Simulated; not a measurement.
# B on Ag(100): change of the work function, part 3 of 5

Wanted: Δφ(θ) for B/Ag(100), starting from the hollow site.

Plane-wave DFT, PBE, built-in PAW.

So far, work function, upper face (eV): step 2 (the clean slab) 4.20; step 3 (17 atoms, coverage 0.25 ML, cell 2x2) 4.74.

### Step 4. Adsorbate added, k-mesh 5×5×1, coverage 0.5 ML

System of this step: Ag8B (B/Ag(100)). The cell holds 18 atoms: 16 Ag and 2 B. Cell: a = 5.784 Å, b = 5.784 Å, c = 25.264 Å, α = 90.0°, β = 90.0°, γ = 90.0°. Vacuum lies along c.

Another coverage, to see how the dipoles act on each other as their distance changes.

Input file input.yaml:

```yaml
crystal:
  lattice:
    - [5.7841334702, 0.0, 0.0]
    - [0.0, 5.7841334702, 0.0]
    - [0.0, 0.0, 25.2641139449]
  atoms:
    - { symbol: Ag, position: [0.25, 0.25, 0.3562365187] }
    - { symbol: Ag, position: [0.0, 0.0, 0.4371813721] }
    - { symbol: Ag, position: [0.25, 0.25, 0.5208653162] }
    - { symbol: Ag, position: [0.0, 0.0, 0.60297162] }
    - { symbol: Ag, position: [0.25, 0.75, 0.3562365187] }
    - { symbol: Ag, position: [0.0, 0.5, 0.4371813721] }
    - { symbol: Ag, position: [0.25, 0.75, 0.5208653162] }
    - { symbol: Ag, position: [0.0, 0.5, 0.60297162] }
    - { symbol: Ag, position: [0.75, 0.25, 0.3562365187] }
    - { symbol: Ag, position: [0.5, 0.0, 0.4371813721] }
    - { symbol: Ag, position: [0.75, 0.25, 0.5208653162] }
    - { symbol: Ag, position: [0.5, 0.0, 0.60297162] }
    - { symbol: Ag, position: [0.75, 0.75, 0.3562365187] }
    - { symbol: Ag, position: [0.5, 0.5, 0.4371813721] }
    - { symbol: Ag, position: [0.75, 0.75, 0.5208653162] }
    - { symbol: Ag, position: [0.5, 0.5, 0.60297162] }
    - { symbol: B, position: [0.25, 0.25, 0.6437634813] }
    - { symbol: B, position: [0.75, 0.75, 0.6437634813] }
kpoints:
  mp_grid: { grid: [5, 5, 1] }
hamiltonian:
  xc: pbe
scf:
  occupations: { method: fermi_dirac, width: 0.1 }
  convergence: { dr2_threshold: 1.0e-08 }
efield:
  axis: 3
  dipole_correction: true
  ramp_position: 0.97
  ramp_width: 0.06
relax:
  f_tol: 0.02
  max_steps: 60
  constraints: [{ sites: [0, 1, 4, 5, 8, 9, 12, 13] }]
output:
  bader: true
  dos: { projected: true, e_range: [-8, 4] }
  write_potential: true
  write_density: true
  volumetric_format: npy
```

The run is started by

```
dft run input.yaml --threads 4 --pin off --max-ram 12288MiB --backend cpu --events-out ev --progress --plain --runs-dir out
```

Numbers of over 12 decimals in the logs are rounded to 6 here.

The program printed:

```text
[...]
Crystal: 18 atoms, lattice volume = 845.241 Å³
Basis set: ecut = 420 eV, 16601 PW (Γ), exchange–correlation on 80×80×360 points (8 copies of the dense FFT grid, shifted against one another)
Bands: 186, of which v1, the nominal top of the filled ones, is band 155 counted from 1 (154 counted from 0)
Symmetry: 16 space group operations
[...]
k-points: 6 of 25
[...]
SCF iter   1: F=—  HF=-121752.156076 eV  |F-HF|=—  |Δ(HF+E_count)|=         —  Δρ=1.71e-3  dr2=1.48e-1  ethr=1.77e-3  p=-0.150 e·Å  D=-3.22e-2 V/Å  ΔV_dip=0.81 eV  dr2_dipole=5.08e-2  V_vac-E_F(+/−)=5.01/4.19 eV  ⟨swp⟩=7.7  Hψ=4654  notcnv=0  defer=29
[...]
SCF iter   9: F=-121752.173945 eV  HF=-121752.173945 eV  |F-HF|=3.98e-8  |Δ(HF+E_count)|=   5.80e-8  Δρ=8.88e-7  dr2=6.72e-9  ethr=3.23e-12  p=-0.158 e·Å  D=-3.38e-2 V/Å  ΔV_dip=0.85 eV  dr2_dipole=3.41e-10  V_vac-E_F(+/−)=5.14/4.28 eV  ⟨swp⟩=18.3  Hψ=8316  notcnv=0
SCF 1 converged in 9 iterations: F = -121752.173945 eV  dr2 = 6.72e-9
[...]
relax step   1: F+E_penalty+E_count = -121752.17394518 eV  Δ(F+E_penalty+E_count) = +0.000e0 eV  max|allowed force component| = 1.227e0 eV/Å  Δτ_max = 0.0000 Å  (9 SCF iters, accepted)
[...]
SCF iter  10: F=-121752.570561 eV  HF=-121752.570561 eV  |F-HF|=1.25e-8  |Δ(HF+E_count)|=   1.02e-7  Δρ=5.51e-7  dr2=4.28e-9  ethr=3.23e-12  p=-0.152 e·Å  D=-3.25e-2 V/Å  ΔV_dip=0.82 eV  dr2_dipole=3.46e-13  V_vac-E_F(+/−)=5.08/4.26 eV  ⟨swp⟩=14.8  Hψ=7563  notcnv=0
SCF 2 converged in 10 iterations: F = -121752.570561 eV  dr2 = 4.28e-9
relax step   2: F+E_penalty+E_count = -121752.57056068 eV  Δ(F+E_penalty+E_count) = -3.966e-1 eV  max|allowed force component| = 7.783e-1 eV/Å  Δτ_max = 0.1605 Å  (10 SCF iters, accepted)
SCF iter   1: F=—  HF=-121752.851717 eV  |F-HF|=—  |Δ(HF+E_count)|=         —  Δρ=4.50e-3  dr2=4.05e-1  ethr=7.00e-4  p=-0.152 e·Å  D=-3.25e-2 V/Å  ΔV_dip=0.82 eV  dr2_dipole=5.92e-2  V_vac-E_F(+/−)=5.15/4.33 eV  ⟨swp⟩=4.2  Hψ=2335  notcnv=0  defer=96
[...]
SCF iter  10: F=-121752.792668 eV  HF=-121752.792668 eV  |F-HF|=2.43e-8  |Δ(HF+E_count)|=   4.84e-8  Δρ=6.92e-7  dr2=4.32e-9  ethr=3.23e-12  p=-0.145 e·Å  D=-3.10e-2 V/Å  ΔV_dip=0.78 eV  dr2_dipole=2.20e-10  V_vac-E_F(+/−)=5.06/4.28 eV  ⟨swp⟩=15.3  Hψ=7494  notcnv=0
SCF 3 converged in 10 iterations: F = -121752.792668 eV  dr2 = 4.32e-9
relax step   3: F+E_penalty+E_count = -121752.79266847 eV  Δ(F+E_penalty+E_count) = -2.221e-1 eV  max|allowed force component| = 3.360e-1 eV/Å  Δτ_max = 0.1948 Å  (10 SCF iters, accepted)
[...]
relax step   4: F+E_penalty+E_count = -121752.86568655 eV  Δ(F+E_penalty+E_count) = -7.302e-2 eV  max|allowed force component| = 1.408e-1 eV/Å  Δτ_max = 0.1930 Å  (10 SCF iters, accepted)
[...]
relax step   5: F+E_penalty+E_count = -121752.87742582 eV  Δ(F+E_penalty+E_count) = -1.174e-2 eV  max|allowed force component| = 5.511e-2 eV/Å  Δτ_max = 0.0994 Å  (8 SCF iters, accepted)
SCF iter   1: F=—  HF=-121752.880244 eV  |F-HF|=—  |Δ(HF+E_count)|=         —  Δρ=6.52e-4  dr2=3.03e-3  ethr=1.38e-5  p=-0.128 e·Å  D=-2.75e-2 V/Å  ΔV_dip=0.69 eV  dr2_dipole=9.10e-7  V_vac-E_F(+/−)=5.00/4.31 eV  ⟨swp⟩=3.0  Hψ=1975  notcnv=0  defer=109
[...]
SCF iter   8: F=-121752.878872 eV  HF=-121752.878872 eV  |F-HF|=5.20e-9  |Δ(HF+E_count)|=   3.15e-8  Δρ=2.29e-7  dr2=3.46e-10  ethr=3.23e-12  p=-0.129 e·Å  D=-2.76e-2 V/Å  ΔV_dip=0.70 eV  dr2_dipole=3.60e-12  V_vac-E_F(+/−)=5.00/4.31 eV  ⟨swp⟩=12.5  Hψ=7322  notcnv=0
SCF 6 converged in 8 iterations: F = -121752.878872 eV  dr2 = 3.46e-10
relax step   6: F+E_penalty+E_count = -121752.87887196 eV  Δ(F+E_penalty+E_count) = -1.446e-3 eV  max|allowed force component| = 1.015e-2 eV/Å  Δτ_max = 0.0200 Å  (8 SCF iters, accepted)
[...]
WARN: The output density's exchange-correlation potential varies sharply where the density is thin. Do not read a vacuum level from v_tot or v_xc, or from such a field of the output density. On a cell that repeats whose density bears no net charge and no dipole along the vacuum's axis use v_es (v_loc + v_h of the components); under efield.dipole_correction with no amplitude use v_es + v_field, which holds any externa [...]
SCF converged after 8 iterations
Free energy (F): -121752.878872 eV
[...]
Internal energy: -121752.701505 eV  (E = F + TS)
E sigma→0 (E₀):  -121752.790188 eV
Entropy (-TS):   -0.177367 eV (-9.854 meV/atom)
Fermi energy:    2.719664 eV
Dipole field:    D = -0.027554 V/Å  (p = -0.128706 e·Å, saw-weighted, corrected)
Work function:   Φ+ = 5.0022 eV   Φ− = 4.3061 eV
[...]
--- Forces (eV/Å), atoms counted from 1 ---
  atom   1  Ag    -0.00000000    -0.00000000    -0.10625657
  atom   2  Ag     0.00000000    -0.00000000     0.08896631
  atom   3  Ag     0.00000000    -0.00000000    -0.00027112
  atom   4  Ag     0.00000000     0.00000000    -0.00191362
  atom   5  Ag     0.00000000     0.00000000    -0.07760405
  atom   6  Ag     0.00000000     0.00000000     0.08896631
  atom   7  Ag    -0.00000000     0.00000000     0.01014549
  atom   8  Ag     0.00000000    -0.00000000    -0.00191362
  atom   9  Ag     0.00000000     0.00000000    -0.07760405
  atom  10  Ag     0.00000000     0.00000000     0.08896631
  atom  11  Ag    -0.00000000     0.00000000     0.01014549
  atom  12  Ag     0.00000000    -0.00000000    -0.00191362
  atom  13  Ag    -0.00000000     0.00000000    -0.10625657
  atom  14  Ag     0.00000000    -0.00000000     0.08896631
  atom  15  Ag     0.00000000     0.00000000    -0.00027112
  atom  16  Ag     0.00000000     0.00000000    -0.00191362
  atom  17  B      0.00000000    -0.00000000    -0.00011024
  atom  18  B      0.00000000    -0.00000000    -0.00011024
  max |Σ_I F_I| component: 1.78e-5 eV/Å
--- Band table (eV; the first three rows and the last of 6) ---
  k-point 0: bands = [... 151 lower, 2.3676, 2.3676, 2.3689, 2.3825, 2.7336, 2.8849, 2.8849, 3.3653, ... 27 higher]
  k-point 1: bands = [... 151 lower, 1.9820, 2.0626, 2.4383, 2.4573, 2.6504, 3.1443, 3.7094, 3.8049, ... 27 higher]
  k-point 2: bands = [... 151 lower, 1.4238, 2.2553, 2.2629, 2.4449, 3.2171, 3.3314, 3.7010, 4.2061, ... 27 higher]
  k-point 5: bands = [... 151 lower, 1.1810, 1.3740, 2.0031, 2.4064, 2.9356, 3.3969, 3.5271, 4.0649, ... 27 higher]
--- Relaxed structure (6 steps of the walk, 6 accepted, 0 SCFs on fresh bases) ---
  F+E_penalty+E_count = -121752.87887196 eV   max|allowed force component| = 1.015e-2 eV/Å
  atoms:
    - { symbol: Ag, position: [0.25, 0.25, 0.356237] }
    - { symbol: Ag, position: [0.0, 0.0, 0.437181] }
    - { symbol: Ag, position: [0.25, 0.25, 0.521395] }
    - { symbol: Ag, position: [0, 0, 0.607616] }
    - { symbol: Ag, position: [0.25, 0.75, 0.356237] }
    - { symbol: Ag, position: [0.0, 0.5, 0.437181] }
    - { symbol: Ag, position: [0.25, 0.75, 0.520452] }
    - { symbol: Ag, position: [0, 0.5, 0.607616] }
    - { symbol: Ag, position: [0.75, 0.25, 0.356237] }
    - { symbol: Ag, position: [0.5, 0.0, 0.437181] }
    - { symbol: Ag, position: [0.75, 0.25, 0.520452] }
    - { symbol: Ag, position: [0.5, 0, 0.607616] }
    - { symbol: Ag, position: [0.75, 0.75, 0.356237] }
    - { symbol: Ag, position: [0.5, 0.5, 0.437181] }
    - { symbol: Ag, position: [0.75, 0.75, 0.521395] }
    - { symbol: Ag, position: [0.5, 0.5, 0.607616] }
    - { symbol: B, position: [0.25, 0.25, 0.624270] }
    - { symbol: B, position: [0.75, 0.75, 0.624270] }
--- Bader charges: 18 sites ---
  site symbol  charge [e]  shift [e]
     0     Ag     -0.0217     0.0000
     1     Ag      0.0177     0.0000
     2     Ag      0.0271     0.0000
     3     Ag     -0.0131     0.0059
     4     Ag     -0.0150     0.0000
     5     Ag      0.0177     0.0000
     6     Ag      0.0230     0.0000
     7     Ag     -0.0131     0.0059
     8     Ag     -0.0150     0.0000
     9     Ag      0.0177     0.0000
    10     Ag      0.0230     0.0000
    11     Ag     -0.0131     0.0059
    12     Ag     -0.0217     0.0000
    13     Ag      0.0177     0.0000
    14     Ag      0.0271     0.0000
    15     Ag     -0.0131     0.0059
    16      B     -0.0226     0.0118
    17      B     -0.0226     0.0118
  estimated error of the sums over rays = 5.9e-4 e
```

Elapsed: 2.9 min, on 4 threads of Arm Neoverse V2, shared host; peak memory 3.4 GiB.

Relaxation path:

```tsv
step	energy less that of the first step (eV)	largest force component (eV/Å)
1	0.0000	1.2275
2	-0.3966	0.7783
3	-0.6187	0.3360
4	-0.6917	0.1408
5	-0.7035	0.0551
6	-0.7049	0.0101
```

The run keeps the 16 symmetry operations that it works with, so distortions that break them were not tested.

The atoms that moved most (Å):

```tsv
atom	dx	dy	dz	length
B18	0.000	0.000	-0.492	0.492
B17	0.000	0.000	-0.492	0.492
Ag4	0.000	0.000	0.117	0.117
Ag8	0.000	0.000	0.117	0.117
Ag16	0.000	0.000	0.117	0.117
Ag12	0.000	0.000	0.117	0.117
Ag3	0.000	0.000	0.013	0.013
Ag15	0.000	0.000	0.013	0.013
```

The relaxed structure:

```cif
data_structure
_symmetry_space_group_name_H-M 'P 1'
_symmetry_Int_Tables_number 1
_cell_length_a 5.7841
_cell_length_b 5.7841
_cell_length_c 25.2641
_cell_angle_alpha 90.000
_cell_angle_beta 90.000
_cell_angle_gamma 90.000
_cell_volume 845.24
loop_
_atom_site_label
_atom_site_type_symbol
_atom_site_fract_x
_atom_site_fract_y
_atom_site_fract_z
_atom_site_occupancy
Ag1 Ag 0.25000 0.25000 0.35624 1
Ag2 Ag 0.00000 0.00000 0.43718 1
Ag3 Ag 0.25000 0.25000 0.52139 1
Ag4 Ag 0.00000 0.00000 0.60762 1
Ag5 Ag 0.25000 0.75000 0.35624 1
Ag6 Ag 0.00000 0.50000 0.43718 1
Ag7 Ag 0.25000 0.75000 0.52045 1
Ag8 Ag 0.00000 0.50000 0.60762 1
Ag9 Ag 0.75000 0.25000 0.35624 1
Ag10 Ag 0.50000 0.00000 0.43718 1
Ag11 Ag 0.75000 0.25000 0.52045 1
Ag12 Ag 0.50000 0.00000 0.60762 1
Ag13 Ag 0.75000 0.75000 0.35624 1
Ag14 Ag 0.50000 0.50000 0.43718 1
Ag15 Ag 0.75000 0.75000 0.52139 1
Ag16 Ag 0.50000 0.50000 0.60762 1
B17 B 0.25000 0.25000 0.62427 1
B18 B 0.75000 0.75000 0.62427 1
```

Numbers from this step:

```
energy at zero smearing        : -121752.7902 eV
work function, upper face      : 5.002 eV
work function, lower face      : 4.306 eV
dipole along the normal        : -0.1287 e·Å
step between the vacuum levels : 0.6961 eV
```

The density of states has structure finer than the step of the table below, so its rows give means over 0.5 eV, whole bins alone (the curve runs from -8 to 1.98 eV). Peaks (eV: height): -5.23: 93.5, -5.08: 128, -4.87: 74.2, -4.54: 91.6, -3.82: 89.4, -3.49: 75.3, -3.31: 94.1.

Density of states against energy, zero at the Fermi level; means over each step:

```tsv
energy (eV)	density of states (states/eV a cell)
-7.5	0.215
-7.0	2.83
-6.5	11.5
-6.0	25.4
-5.5	48.7
-5.0	50.2
-4.5	47.0
-4.0	44.6
-3.5	51.9
-3.0	37.1
-2.5	5.75
-2.0	5.70
-1.5	6.75
-1.0	3.71
-0.5	7.65
0.0	4.14
0.5	6.30
1.0	5.79
1.5	6.27
```

Projected DOS per atom over height of the atomic layer and energy from the Fermi level. Layers: Ag4 Ag4 Ag4 Ag4B2 from below.

Ten even steps from '0' (0.00 states/eV) to '9' (4.68 states/eV), each cell a mean:
```
0000
0000
0000
0001
0000
0001
0000
0000
0000
0000
4320
9961
8491
8564
6665
4555
4853
0334
0003
0001
0000
0000
```
Columns: height of the atomic layer (Å) from 9 to 15.5 (not evenly spaced); rows upwards: energy from the Fermi level (eV) from -7.96 to 1.95.

The relaxation took 6 steps and lowered the energy by 0.70 eV; the largest force on the free atoms ends at 0.010 eV/Å.

The covered face has 5.00 eV, +0.80 eV against the clean one; the bare back face has moved by +0.11 eV, a measure of how thin the slab is.

### Step 5. Adsorbate added, k-mesh 10×10×1, coverage 1 ML

System of this step: Ag4B (B/Ag(100)). The cell holds 5 atoms: 4 Ag and 1 B. Cell: a = 2.892 Å, b = 2.892 Å, c = 25.264 Å, α = 90.0°, β = 90.0°, γ = 90.0°. Vacuum lies along c.

Another coverage, to see how the dipoles act on each other as their distance changes.

input.yaml, the sections that differ from step 4:

```yaml
crystal:
  lattice:
    - [2.8920667351, 0.0, 0.0]
    - [0.0, 2.8920667351, 0.0]
    - [0.0, 0.0, 25.2641139449]
  atoms:
    - { symbol: Ag, position: [0.5, 0.5, 0.3562365187] }
    - { symbol: Ag, position: [0.0, 0.0, 0.4371813721] }
    - { symbol: Ag, position: [0.5, 0.5, 0.5208653162] }
    - { symbol: Ag, position: [0.0, 0.0, 0.60297162] }
    - { symbol: B, position: [0.5, 0.5, 0.6437634813] }
kpoints:
  mp_grid: { grid: [10, 10, 1] }
relax:
  f_tol: 0.02
  max_steps: 60
  constraints: [{ sites: [0, 1] }]
output:
  bader: true
  write_potential: true
  write_density: true
  volumetric_format: npy
# hamiltonian, scf, efield: as in step 4
```

The program printed:

```text
[...]
Crystal: 5 atoms, lattice volume = 211.310 Å³
Basis set: ecut = 420 eV, 4129 PW (Γ), exchange–correlation on 40×40×360 points (8 copies of the dense FFT grid, shifted against one another)
Bands: 48, of which v1, the nominal top of the filled ones, is band 40 counted from 1 (39 counted from 0)
Symmetry: 8 space group operations
[...]
- { symbol: Ag, position: [0.5, 0.5, 0.520894] }
    - { symbol: Ag, position: [0, 0.0, 0.611446] }
    - { symbol: B, position: [0.5, 0.5, 0.627587] }
--- Bader charges: 5 sites ---
  site symbol  charge [e]  shift [e]
     0     Ag     -0.0220     0.0000
     1     Ag      0.0178     0.0000
     2     Ag      0.0121     0.0000
     3     Ag     -0.0928     0.0118
     4      B      0.0848     0.0118
  estimated error of the sums over rays = 6.3e-4 e
[key lines of the parts left out:]
SCF converged after 7 iterations
Free energy (F): -30514.538587 eV
Fermi energy:    3.310276 eV
Dipole field:    D = -0.013667 V/Å  (p = -0.015960 e·Å, saw-weighted, corrected)
Work function:   Φ+ = 4.4634 eV   Φ− = 4.1181 eV
```

Run time: 27 s. Hardware: 4 threads; peak memory 0.56 GiB.

Relaxation path:

```tsv
step	energy less that of the first step (eV)	largest force component (eV/Å)
1	0.0000	1.0020
2	-0.0822	0.6465
3	-0.2025	0.2628
4	-0.2332	0.1303
5	-0.2402	0.0159
6	-0.2404	0.0022
```

Forces are held to the 8 operations that the run works with; a distortion that breaks them can't arise in this run.

The atoms that moved most (Å):

```tsv
atom	dx	dy	dz	length
B5	0.000	0.000	-0.409	0.409
Ag4	0.000	0.000	0.214	0.214
```

The relaxed structure:

```xyz
5
Lattice="2.8921 0.0000 0.0000 0.0000 2.8921 0.0000 0.0000 0.0000 25.2641" Properties=species:S:1:pos:R:3
Ag    1.4460    1.4460    9.0000
Ag    0.0000    0.0000   11.0450
Ag    1.4460    1.4460   13.1599
Ag    0.0000    0.0000   15.4477
B     1.4460    1.4460   15.8554
```

Running mean over 2.045 Å of the planar mean; the ramp of the sawtooth is left out. Electron's electrostatic potential energy less the Fermi level against z:

```tsv
z (Å)	electron's electrostatic potential energy less the Fermi level (eV)
4	4.12
5	4.11
6	4.07
7	3.54
8	-1.29
9	-5.67
10	-5.98
11	-5.98
12	-5.56
13	-5.91
14	-5.22
15	-9.47
16	-9.87
17	0.00141
18	4.18
19	4.45
20	4.46
21	4.46
22	4.46
```

The relaxation took 6 steps and lowered the energy by 0.24 eV; the largest force on the free atoms ends at 0.0022 eV/Å.

The covered face has 4.46 eV, +0.26 eV against the clean one; the bare back face has moved by -0.08 eV, a measure of how thin the slab is.

### Step 6. Work function against coverage

This step: plane-wave DFT, PBE, built-in PAW; work function against coverage.

The runs are now put side by side.

Numbers from this step:

- work function of the clean face: 4.204 eV
- largest change of the work function: 0.7981 eV

The work function of the covered face by coverage:

```tsv
coverage (adsorbates/nm²)	work function of the covered face (eV)
0.00	4.20
2.99	4.74
5.98	5.00
11.96	4.46
```

The dipole per adsorbate comes from the change of the cell's dipole. Coverage, by row:

```tsv
coverage (1/nm²)	coverage (ML)	work function (eV)	change (eV)	dipole per adsorbate, positive end outwards (debye)	mean height of the added atoms over the highest substrate atom (Å)
2.989	0.25	4.735	0.5309	-0.417	0.1755
5.978	0.5	5.002	0.7981	-0.305	0.4208
11.96	1	4.463	0.2593	-0.074	0.4078
```

(Part 3 of 5 ends here.)

[Logs are printed without paths, hosts, clocks, repeated set-up lines and the standing remarks that a program may print on its own settings, such as how far it seeks lower states.]

[Hosts, paths, dates, database ids (printed as entryN), source tags and the programs' standing remarks are cut or masked in the printed files.]

[Maps of the electrostatic potential energy from the program leave out the sawtooth potential of an applied field or a dipole correction, so their vacuum need not be flat; planar profiles and work functions include it.]

[The density of states shown here was stored with 400 of the rows of the run's finer table, so its peaks can read low, often by over a quarter, or be missed, and its means over a window can be off by a tenth or more.]
